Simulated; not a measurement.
# Hybrid functionals on random alloy of the zinc-blende GaP-InP line, x = 0.75 (64 atoms), part 3 of 4

Aim: see how levels and forces of random alloy of the zinc-blende GaP-InP line, x = 0.75 (64 atoms) change from semilocal to hybrid functionals, and at what cost.

Kohn-Sham DFT, PBE, PAW (set soft_2), plane waves.

The cell: 8 Ga, 32 P and 24 In. The host structure and its lattice constant were typed by rule, without a check against the phase diagram. Only the Γ point is sampled, in a cell whose shortest periodic width is 12 Å.

So far. Step 5 (Functional LDA): Forces differ from the reference by 36 meV/Å r.m.s., 7.7 % of their size; the pressure by -4.4 GPa and the gap by -0.23 eV. Step 6 (Functional PBE0): Forces differ from the reference by 20 meV/Å r.m.s., 4.4 % of their size; the pressure by -2.1 GPa and the gap by +1.5 eV. It took 3.7 min and 23 cycles; the reference's time can't be set against it, since the two runs asked for unlike analyses.

### 7. Functional PBEsol

PBEsol restores the gradient expansion of exchange for slowly varying densities and usually gives shorter bonds in solids than PBE.

This step: Kohn-Sham DFT, PBEsol, PAW (set soft_2), plane waves.

Contents of input.yaml:

```yaml
crystal:
  lattice:
    - [11.695, 0.0, 0.0]
    - [0.0, 11.695, 0.0]
    - [0.0, 0.0, 11.695]
  atoms:
    [... the 64 atom lines of step 2 ...]
kpoints:
  mp_grid: { grid: [1, 1, 1] }
hamiltonian:
  xc: pbesol
scf:
  occupations: { method: fixed }
output:
  forces: true
  stress: true
  populations: true
  dos:
    method: { smearing: { sigma: 0.08 } }
    de: 0.1
    projected: { site_lists: { Ga: [Ga], In: [In], P: [P] } }
  eigenvalues: true
```

The run is started by

```
> dft run input.yaml --threads 4 --pin off --max-ram 8192MiB --backend cpu --events-out ev --progress --plain --runs-dir out
```

Numbers of over 12 decimals in the logs are rounded to 6 here.

Output:

```text
[...]
Crystal: 64 atoms, lattice volume = 1599.561 Å³
Basis set: ecut = 420 eV, 31343 PW (Γ), exchange–correlation on 160×160×160 points (8 copies of the dense FFT grid, shifted against one another)
Bands: 352, of which v1, the nominal top of the filled ones, is band 288 counted from 1 (287 counted from 0)
Symmetry: 1 space group operations
[...]
k-points: 1
[...]
SCF iter   1: F=—  HF=-186245.216406 eV  |F-HF|=—  |Δ(HF+E_count)|=         —  Δρ=3.53e-3  dr2=2.77e-1  ethr=1.77e-3  ⟨swp⟩=6.0  Hψ=1318  notcnv=0  defer=60
[...]
SCF iter   7: F=—  HF=-186245.110735 eV  |F-HF|=—  |Δ(HF+E_count)|=   2.59e-6  Δρ=5.17e-6  dr2=5.60e-7  ethr=9.69e-10  ⟨swp⟩=2.0  Hψ=581  notcnv=0  defer=62
SCF iter   8: F=-186245.110736 eV  HF=-186245.110736 eV  |F-HF|=1.50e-8  |Δ(HF+E_count)|=   8.96e-7  Δρ=1.55e-6  dr2=8.61e-8  ethr=1.74e-11  ⟨swp⟩=20.0  Hψ=2465  notcnv=0
SCF 1 converged in 8 iterations: F = -186245.110736 eV  dr2 = 8.61e-8
[...]
SCF converged after 8 iterations
Free energy (F): -186245.110736 eV
[...]
Internal energy: -186245.110736 eV  (E = F + TS)
E sigma→0 (E₀):  -186245.110736 eV
Fermi energy:    6.465133 eV
[...]
Σ components = -186245.110736   (vs F -186245.110736, Δ=0.00e0)
--- Forces (eV/Å), atoms counted from 1 ---
  atom   1  Ga    -0.24000389     0.15458889    -0.05267680
  atom   2  P      0.38446436    -0.26213893    -0.92630387
  atom   3  In    -0.36870333     0.23390002    -0.29724211
  atom   4  P      0.02226123    -0.11520510     0.45381887
[...]
atom  64  P      0.60986399     0.52192118    -0.62981567
  max |Σ_I F_I| component: 2.19e-5 eV/Å
--- Stress (GPa, compression-positive) ---
       -1.849754       0.079286      -0.016083
        0.079286      -1.793698       0.111724
       -0.016083       0.111724      -1.788446
  P = ⅓ Tr σ = -1.8106 GPa (-18.106 kbar)
--- Band table (eV) ---
[...]
--- Löwdin populations: 64 sites ---
  site symbol       q [e]
     0     Ga     12.9117
     1      P      5.1431
     2     In     12.7112
[...]
63      P      5.1986
  spilling = 0.002326 (of n_electrons = 576.000000)
```

Run time: 9.6 s. Hardware: 4 threads of INTEL XEON PLATINUM 8581C at 2.30GHz (Emerald Rapids), shared host; peak memory 2 GiB; 36 s of CPU time.

Forces differ from the reference by 19 meV/Å r.m.s., 4.1 % of their size; the pressure by -2.6 GPa and the gap by -0.091 eV.

### 8. Functional B3LYP

B3LYP mixes in a fifth of exact exchange at all ranges, with LYP correlation.

This step: Kohn-Sham DFT, B3LYP, PAW (set soft_2), plane waves.

Edit input.yaml of step 7 so:

```diff
@@ -10,3 +10,3 @@
 hamiltonian:
-  xc: pbesol
+  xc: b3lyp
 scf:
```

Output:

```text
[...]
Crystal: 64 atoms, lattice volume = 1599.561 Å³
Basis set: ecut = 420 eV, 31343 PW (Γ), exchange–correlation on 160×160×160 points (8 copies of the dense FFT grid, shifted against one another)
Bands: 352, of which v1, the nominal top of the filled ones, is band 288 counted from 1 (287 counted from 0)
Symmetry: 1 space group operations
[...]
k-points: 1
[...]
SCF iter   1: F=—  HF=-189250.340393 eV  |F-HF|=—  |Δ(HF+E_count)|=         —  Δρ=4.82e-3  dr2=5.05e-1  ethr=1.77e-3  ⟨swp⟩=14.0  Hψ=1824  notcnv=0
[...]
SCF iter   6: F=—  HF=-189250.180381 eV  |F-HF|=—  |Δ(HF+E_count)|=   1.10e-4  Δρ=6.97e-5  dr2=1.44e-4  ethr=1.79e-7  ⟨swp⟩=4.0  Hψ=836  notcnv=0
SCF iter   7: F=-189250.180385 eV  HF=-189250.180378 eV  |F-HF|=6.68e-6  |Δ(HF+E_count)|=   2.95e-6  Δρ=3.67e-5  dr2=1.23e-5  ethr=2.50e-8  ⟨swp⟩=4.0  Hψ=854  notcnv=0
SCF 1 stopped early in 7 iterations: F = -189250.180385 eV  dr2 = 1.23e-5
[...]
Frozen-core exchange: fock
SCF iter   1: F=—  HF=-189359.131953 eV  |F-HF|=—  |Δ(HF+E_count)|=         —  Δρ=5.87e-3  dr2=2.56e-1  ethr=2.14e-8  ⟨swp⟩=11.0  Hψ=2934  notcnv=0
[...]
SCF iter   7: F=—  HF=-189359.213978 eV  |F-HF|=—  |Δ(HF+E_count)|=   3.66e-3  Δρ=1.14e-4  dr2=1.52e-4  ethr=5.83e-9  ⟨swp⟩=6.0  Hψ=1619  notcnv=0
SCF iter   8: F=-189359.213925 eV  HF=-189359.213928 eV  |F-HF|=2.73e-6  |Δ(HF+E_count)|=   4.99e-5  Δρ=1.24e-5  dr2=1.15e-5  ethr=5.83e-9  ⟨swp⟩=4.0  Hψ=1083  notcnv=0
SCF 2 stopped early in 8 iterations: F = -189359.213925 eV  dr2 = 1.15e-5
[...]
hybrid outer 1: dexx = +1.842e-1 eV, tail = 1.82e-4 eV
Frozen-core exchange: fock
SCF iter   1: F=—  HF=-189359.211041 eV  |F-HF|=—  |Δ(HF+E_count)|=         —  Δρ=2.89e-5  dr2=1.58e-5  ethr=1.58e-7  ⟨swp⟩=4.0  Hψ=863  notcnv=0
[...]
SCF iter   6: F=—  HF=-189359.211047 eV  |F-HF|=—  |Δ(HF+E_count)|=   3.72e-8  Δρ=9.72e-7  dr2=1.49e-7  ethr=1.76e-11  ⟨swp⟩=5.0  Hψ=1112  notcnv=0
SCF iter   7: F=-189359.211047 eV  HF=-189359.211047 eV  |F-HF|=6.37e-9  |Δ(HF+E_count)|=   2.87e-8  Δρ=3.04e-7  dr2=8.38e-9  ethr=1.76e-11  ⟨swp⟩=4.0  Hψ=823  notcnv=0
SCF 3 converged in 7 iterations: F = -189359.211047 eV  dr2 = 8.38e-9
[...]
Free energy (F): -189359.211046 eV
Frozen-core exchange: fock
[...]
Internal energy: -189359.211046 eV  (E = F + TS)
E sigma→0 (E₀):  -189359.211046 eV
Fermi energy:    6.139170 eV
[...]
Σ components = -189359.211046   (vs F -189359.211046, Δ=2.91e-11)
--- Forces (eV/Å), atoms counted from 1 ---
  atom   1  Ga    -0.25821199     0.16977918    -0.05846314
  atom   2  P      0.42201200    -0.28796962    -1.00978995
  atom   3  In    -0.39928532     0.25001841    -0.32463817
  atom   4  P      0.02497757    -0.12952025     0.50078933
[...]
atom  64  P      0.67843947     0.56748020    -0.69239110
  max |Σ_I F_I| component: 2.95e-4 eV/Å
--- Stress (GPa, compression-positive) ---
        1.638529       0.086497      -0.019429
        0.086497       1.701158       0.119957
       -0.019429       0.119957       1.707372
  P = ⅓ Tr σ = 1.6824 GPa (16.824 kbar)
--- Band table (eV) ---
[...]
--- Löwdin populations: 64 sites ---
  site symbol       q [e]
     0     Ga     12.8472
     1      P      5.2069
     2     In     12.6391
[...]
63      P      5.2653
  spilling = 0.002506 (of n_electrons = 576.000000)
```

Elapsed: 3 min, on 4 threads; peak memory 4.7 GiB.

Forces differ from the reference by 25 meV/Å r.m.s., 5.4 % of their size; the pressure by +0.89 GPa and the gap by +1.1 eV. It took 3 min and 22 cycles; the reference's time can't be set against it, since the two runs asked for unlike analyses.

### 9. A run with a doubtful setting

A doubtful change is made on purpose, to see how the program answers.

This step: Kohn-Sham DFT, PBE, PAW (set soft_2), localised support functions (low).

input.yaml, the sections that differ from step 8:

```yaml
hamiltonian:
  xc: pbe
scf:
  occupations: { method: fixed }
  eigensolver: { kind: { support_functions: { accuracy: low } } }
  max_iter: 100
  mixing: { beta: 1.0, preconditioner: none, ndim: 1 }
output:
  forces: true
# crystal, kpoints: as in step 8
```

Output:

```text
Warning: scf.eigensolver.kind.support_functions: disabling space-group detection — the functions' gradient is summed over unrotated k-points, so no spatial operation reduces the k-mesh or symmetrises the density; time reversal is kept, so that k and −k are solved as one point where they differ and the mesh holds both, and exact exchange and, on two spinor components, a DFT+U term hold to it where the run has them: [...]
settings of this run that can trade accuracy for cost: scf.eigensolver.kind.support_functions; scf.eigensolver.kind.support_functions.accuracy: low [...]
Engine: dft, x86_64-unknown-linux-gnu
Pseudopotentials: kind: paw
Pseudopotential: Ga, paw, valence charge 13, recommended cutoff 420 eV (normal), Ga.paw
Pseudopotential: P, paw, valence charge 5, recommended cutoff 420 eV (normal), P.paw
Pseudopotential: In, paw, valence charge 13, recommended cutoff 420 eV (normal), In.paw
Functional definition: PBE
  parameter kappa = 0.804
  parameter beta = 0.066725
  exchange = pbe_x(kappa = kappa, mu = beta*pi^2/3)
  correlation = pbe_c(beta = beta)
Crystal: 64 atoms, lattice volume = 1599.561 Å³
Basis set: ecut = 420 eV, 31343 PW (Γ), exchange–correlation on 160×160×160 points (8 copies of the dense FFT grid, shifted against one another)
Bands: 346, of which v1, the nominal top of the filled ones, is band 288 counted from 1 (287 counted from 0)
Symmetry: 1 space group operations
k-points: 1
Non-local potential: Ga, projectors of the file, l = 0: 2, l = 1: 2, l = 2: 3, l = 3: 1
Non-local potential: P, projectors of the file, l = 0: 2, l = 1: 2, l = 2: 2
Non-local potential: In, projectors of the file, l = 0: 2, l = 1: 2, l = 2: 2, l = 3: 2
PAW form: soft (Blöchl's): semilocal exchange-correlation on the pseudo side does not see the compensation charge
PAW one-centre angular grid: Ga, 590 points (default); XC on 64 Gauss nodes
PAW one-centre angular grid: P, 110 points (default); XC on 64 Gauss nodes
PAW one-centre angular grid: In, 590 points (default); XC on 64 Gauss nodes
Initial density: superposition of atomic densities (chi_scale 0.1, normalization cell, long waves kept (reshape's long-wave potential 0.05 eV rms))
Initial wavefunctions: pseudopotential atomic-orbital guess
Functional: x = pbe(κ = 0.804, μ = 0.219515), c = pbe(β = 0.066725)
SCF iter   1: F=—  HF=-188765.449047 eV  |F-HF|=—  |Δ(HF+E_count)|=         —  Δρ=3.45e-2  dr2=1.63e1  ethr=1.00e-1
SCF iter   2: F=—  HF=-188809.141618 eV  |F-HF|=—  |Δ(HF+E_count)|=    4.37e1  Δρ=2.40e-2  dr2=1.68e1  ethr=2.83e-3
SCF iter   3: F=—  HF=-188834.547418 eV  |F-HF|=—  |Δ(HF+E_count)|=    2.54e1  Δρ=3.75e-2  dr2=2.41e2  ethr=2.83e-3
SCF iter   4: F=—  HF=-190182.271022 eV  |F-HF|=—  |Δ(HF+E_count)|=    1.35e3  Δρ=2.59e-1  dr2=1.22e4  ethr=2.83e-3
SCF iter   5: F=—  HF=-217886.559475 eV  |F-HF|=—  |Δ(HF+E_count)|=    2.77e4  Δρ=9.03e-1  dr2=7.32e4  ethr=2.83e-3
SCF iter   6: F=—  HF=-289370.567803 eV  |F-HF|=—  |Δ(HF+E_count)|=    7.15e4  Δρ=1.44e0  dr2=1.99e5  ethr=2.83e-3
SCF iter   7: F=—  HF=-346650.341024 eV  |F-HF|=—  |Δ(HF+E_count)|=    5.73e4  Δρ=1.51e0  dr2=2.18e5  ethr=2.83e-3
SCF iter   8: F=—  HF=-313781.428021 eV  |F-HF|=—  |Δ(HF+E_count)|=    3.29e4  Δρ=1.72e0  dr2=2.30e5  ethr=2.83e-3
SCF iter   9: F=—  HF=-356773.006516 eV  |F-HF|=—  |Δ(HF+E_count)|=    4.30e4  Δρ=1.77e0  dr2=2.33e5  ethr=2.83e-3
[...]
SCF iter  71: F=—  HF=-374739.342935 eV  |F-HF|=—  |Δ(HF+E_count)|=    5.05e4  Δρ=1.91e0  dr2=2.89e5  ethr=2.67e-5
Mixer restart at iter 71: flushing history
iteration 71: the SCF's residuals had fallen too slowly under its mixing. It goes on by minimising its free energy, and can end on another state than longer mixing would; under `scf.algorithm: density_mixing` no SCF does so, but by `scf.convergence.dm_fallback`
SCF iter  72: F=—  HF=-382822.703155 eV  |F-HF|=—  |Δ(HF+E_count)|=    8.08e3  Δρ=1.52e0  dr2=2.92e5  ethr=2.67e-5
SCF iter  73: F=—  HF=-191015.490334 eV  |F-HF|=—  |Δ(HF+E_count)|=    1.92e5  Δρ=3.22e-1  dr2=1.51e4  ethr=2.67e-5
SCF iter  74: F=—  HF=-188767.846744 eV  |F-HF|=—  |Δ(HF+E_count)|=    2.25e3  Δρ=2.57e-2  dr2=1.61e1  ethr=2.67e-5
```

Wall time 3.4 min (4 threads); peak memory 3.1 GiB.

Residual by cycle:

cycle, log10 residual and a bar from the least value:
```
        1        1.2 
        8        5.4 ##############################
       14        5.3 ##############################
       21        5.3 ##############################
       28        5.3 ##############################
       34        5.4 ##############################
       41        5.4 ##############################
       47        5.4 ##############################
       54        5.4 ##############################
       61        5.4 ##############################
       67        5.3 ##############################
       74        1.2
```

The run was cut off at its time limit.

After 74 cycles the residual stands at 16.

The change made on purpose: support_functions.accuracy = "low", scf.mixing.beta = 1.0, scf.mixing.ndim = 1 and scf.mixing.preconditioner = "none".

### 10. All settings compared

Each row is set against the plane-wave reference (Kohn-Sham DFT, PBE, PAW (set soft_2), plane waves; r.m.s. force component 0.470 eV/Å). Times are for 4 threads of INTEL XEON PLATINUM 8581C at 2.30GHz (Emerald Rapids), shared host. The reference's time includes grids, which some other runs skip.

| run | Δ force, r.m.s. (meV/Å) | share of r.m.s. force (%) | Δ pressure (GPa) | Δ gap (eV) | cycles | time | host memory (GiB) |
| --- | --- | --- | --- | --- | --- | --- | --- |
| reference | - | - | - | - | 8 | 11 s | 2.0 |
| functional HSE06 | 17.9 | 3.80 | -1.87 | 0.834 | 23 | 3.7 min | 4.7 |
| functional r2SCAN (500 eV) | 23.1 | 4.91 | -1.79 | 0.436 | 9 | 30 s | 4.4 |
| functional LDA | 36.3 | 7.72 | -4.35 | -0.230 | 9 | 11 s | 1.8 |
| functional PBE0 | 20.5 | 4.35 | -2.10 | 1.50 | 23 | 3.7 min | 4.7 |
| functional PBEsol | 19.2 | 4.08 | -2.60 | -0.091 | 8 | 9.6 s | 2.0 |
| functional B3LYP | 25.3 | 5.38 | 0.890 | 1.07 | 22 | 3 min | 4.7 |

### 11. The reference in detail

With the settings judged, the reference run is read for its physics.

Length of the force by element:

| element | coordination | atoms | mean length of the force (eV/Å) | spread | least | most |
| --- | --- | --- | --- | --- | --- | --- |
| Ga | all | 8 | 0.194 | 0.105 | 0.0452 | 0.342 |
| In | all | 24 | 0.334 | 0.170 | 0.0924 | 0.789 |
| P | all | 32 | 1.02 | 0.417 | 0.185 | 1.62 |

Löwdin charges by element (they lack the spilled electrons, 0.021 e an atom on average):

| element | coordination | atoms | mean charge (e) | spread | least | most |
| --- | --- | --- | --- | --- | --- | --- |
| Ga | all | 8 | 0.114 | 0.0016 | 0.112 | 0.117 |
| In | all | 24 | 0.323 | 0.0016 | 0.318 | 0.326 |
| P | all | 32 | -0.228 | 0.043 | -0.286 | -0.165 |

Charge against the make-up of the first shell:

| In neighbours of P | atoms | mean charge (e) |
| --- | --- | --- |
| 2 | 10 | -0.173 |
| 3 | 12 | -0.229 |
| 4 | 10 | -0.281 |

Density of states as counts of states in windows of 1 eV (from the Fermi level), total and the larger projections:

| from (eV) | to (eV) | total | P p | In p | P s | In s | Ga p | Ga s |
| --- | --- | --- | --- | --- | --- | --- | --- | --- |
| -10 | -9 | 44.1 | 0.8 | 8.2 | 26.0 | 3.3 | 2.4 | 1.2 |
| -9 | -8 | 4.5 | 0.0 | 1.0 | 3.0 | 0.0 | 0.3 | 0.0 |
| -8 | -7 | 0.0 | 0.0 | 0.0 | 0.0 | 0.0 | 0.0 | 0.0 |
| -7 | -6 | 0.2 | 0.1 | 0.0 | 0.0 | 0.0 | 0.0 | 0.1 |
| -6 | -5 | 26.9 | 12.2 | 1.3 | 0.3 | 8.0 | 0.4 | 4.5 |
| -5 | -4 | 22.9 | 10.2 | 1.6 | 2.5 | 6.1 | 0.5 | 1.6 |
| -4 | -3 | 13.0 | 6.3 | 0.4 | 2.3 | 2.8 | 0.1 | 0.9 |
| -3 | -2 | 59.0 | 36.8 | 14.8 | 0.3 | 0.9 | 5.3 | 0.3 |
| -2 | -1 | 37.3 | 28.0 | 6.1 | 0.0 | 0.0 | 2.7 | 0.0 |
| -1 | 0 | 28.8 | 22.8 | 4.2 | 0.0 | 0.0 | 1.4 | 0.0 |
| 0 | 1 | 5.9 | 3.6 | 0.2 | 0.8 | 0.7 | 0.1 | 0.4 |
| 1 | 2 | 16.6 | 2.2 | 4.3 | 3.5 | 1.9 | 1.5 | 1.8 |
| 2 | 3 | 30.9 | 7.3 | 7.3 | 2.6 | 5.8 | 3.0 | 2.2 |
| 3 | 4 | 24.4 | 5.6 | 5.9 | 3.2 | 4.3 | 2.6 | 0.2 |

The curve was stored every 0.100 eV, coarse against its broadening of 0.08 eV, so these counts are rough.

With fixed occupations the program's Fermi level is the highest filled level.

Between -15 and -10 eV lie 335 more states.

The levels nearest the highest filled one (over half full), pooled over k-points and spins:

| level less the highest filled one (eV) | occupation |
| --- | --- |
| -0.937 | 2 |
| -0.924 | 2 |
| -0.922 | 2 |
| -0.0297 | 2 |
| -0.0261 | 2 |
| 0 | 2 |
| 0.564 | 0 |
| 1.19 | 0 |
| 1.28 | 0 |
| 1.30 | 0 |
| 1.40 | 0 |
| 1.73 | 0 |

Valence density in the ac plane at fractional y = 0.000, with atoms of Ga and In within 0.2 Å of it. It is the smooth field of the valence electrons, not physical close to the nuclei.

Values in e/Å³, 13 rows by 16 columns, each cell a mean:
```
 6  0  0  0  0  0  0  3  4  0  0  0  0  0  0  3
 0  0  0  0  0  0  0  0  0  0  0  0  0  0  0  0
 0  0  0  3  6  0  0  0  0  0  0  3  3  0  0  0
 0  0  0  6 10  0  0  0  0  0  0  4  5  1  0  0
 0  0  0  0  0  0  0  0  0  0  0  0  0  0  0  0
 1  0  0  0  0  0  0  1  2  0  0  0  0  0  0  1
16  0  0  0  0  0  0  5  7  1  0  0  0  0  0  7
 0  0  0  0  0  0  0  1  1  0  0  0  0  0  0  0
 0  0  0  1  1  0  0  0  0  0  0  0  1  0  0  0
 0  0  0  5  7  1  0  0  0  0  0  5  7  1  0  0
 0  0  0  1  2  0  0  0  0  0  0  1  2  0  0  0
 0  0  0  0  0  0  0  0  0  0  0  0  0  0  0  0
12  0  0  0  0  0  0  4  5  1  0  0  0  0  0  5
```
Columns run along a (11.7 Å), rows up along c (11.7 Å). Atoms in or near the plane, at fractional coordinates: Ga at (0.00, 0.00), In at (0.25, 0.25), Ga at (0.00, 0.50), Ga at (0.25, 0.75), In at (0.50, 0.00), In at (0.75, 0.25), In at (0.50, 0.50), In at (0.75, 0.75).

[end of part 3 of 4]

[Logs are printed without paths, hosts, clocks, repeated set-up lines and the standing remarks that a program may print on its own settings, such as how far it seeks lower states.]

[Hosts, paths, dates, database ids (printed as entryN), source tags and the programs' standing remarks are cut or masked in the printed files.]
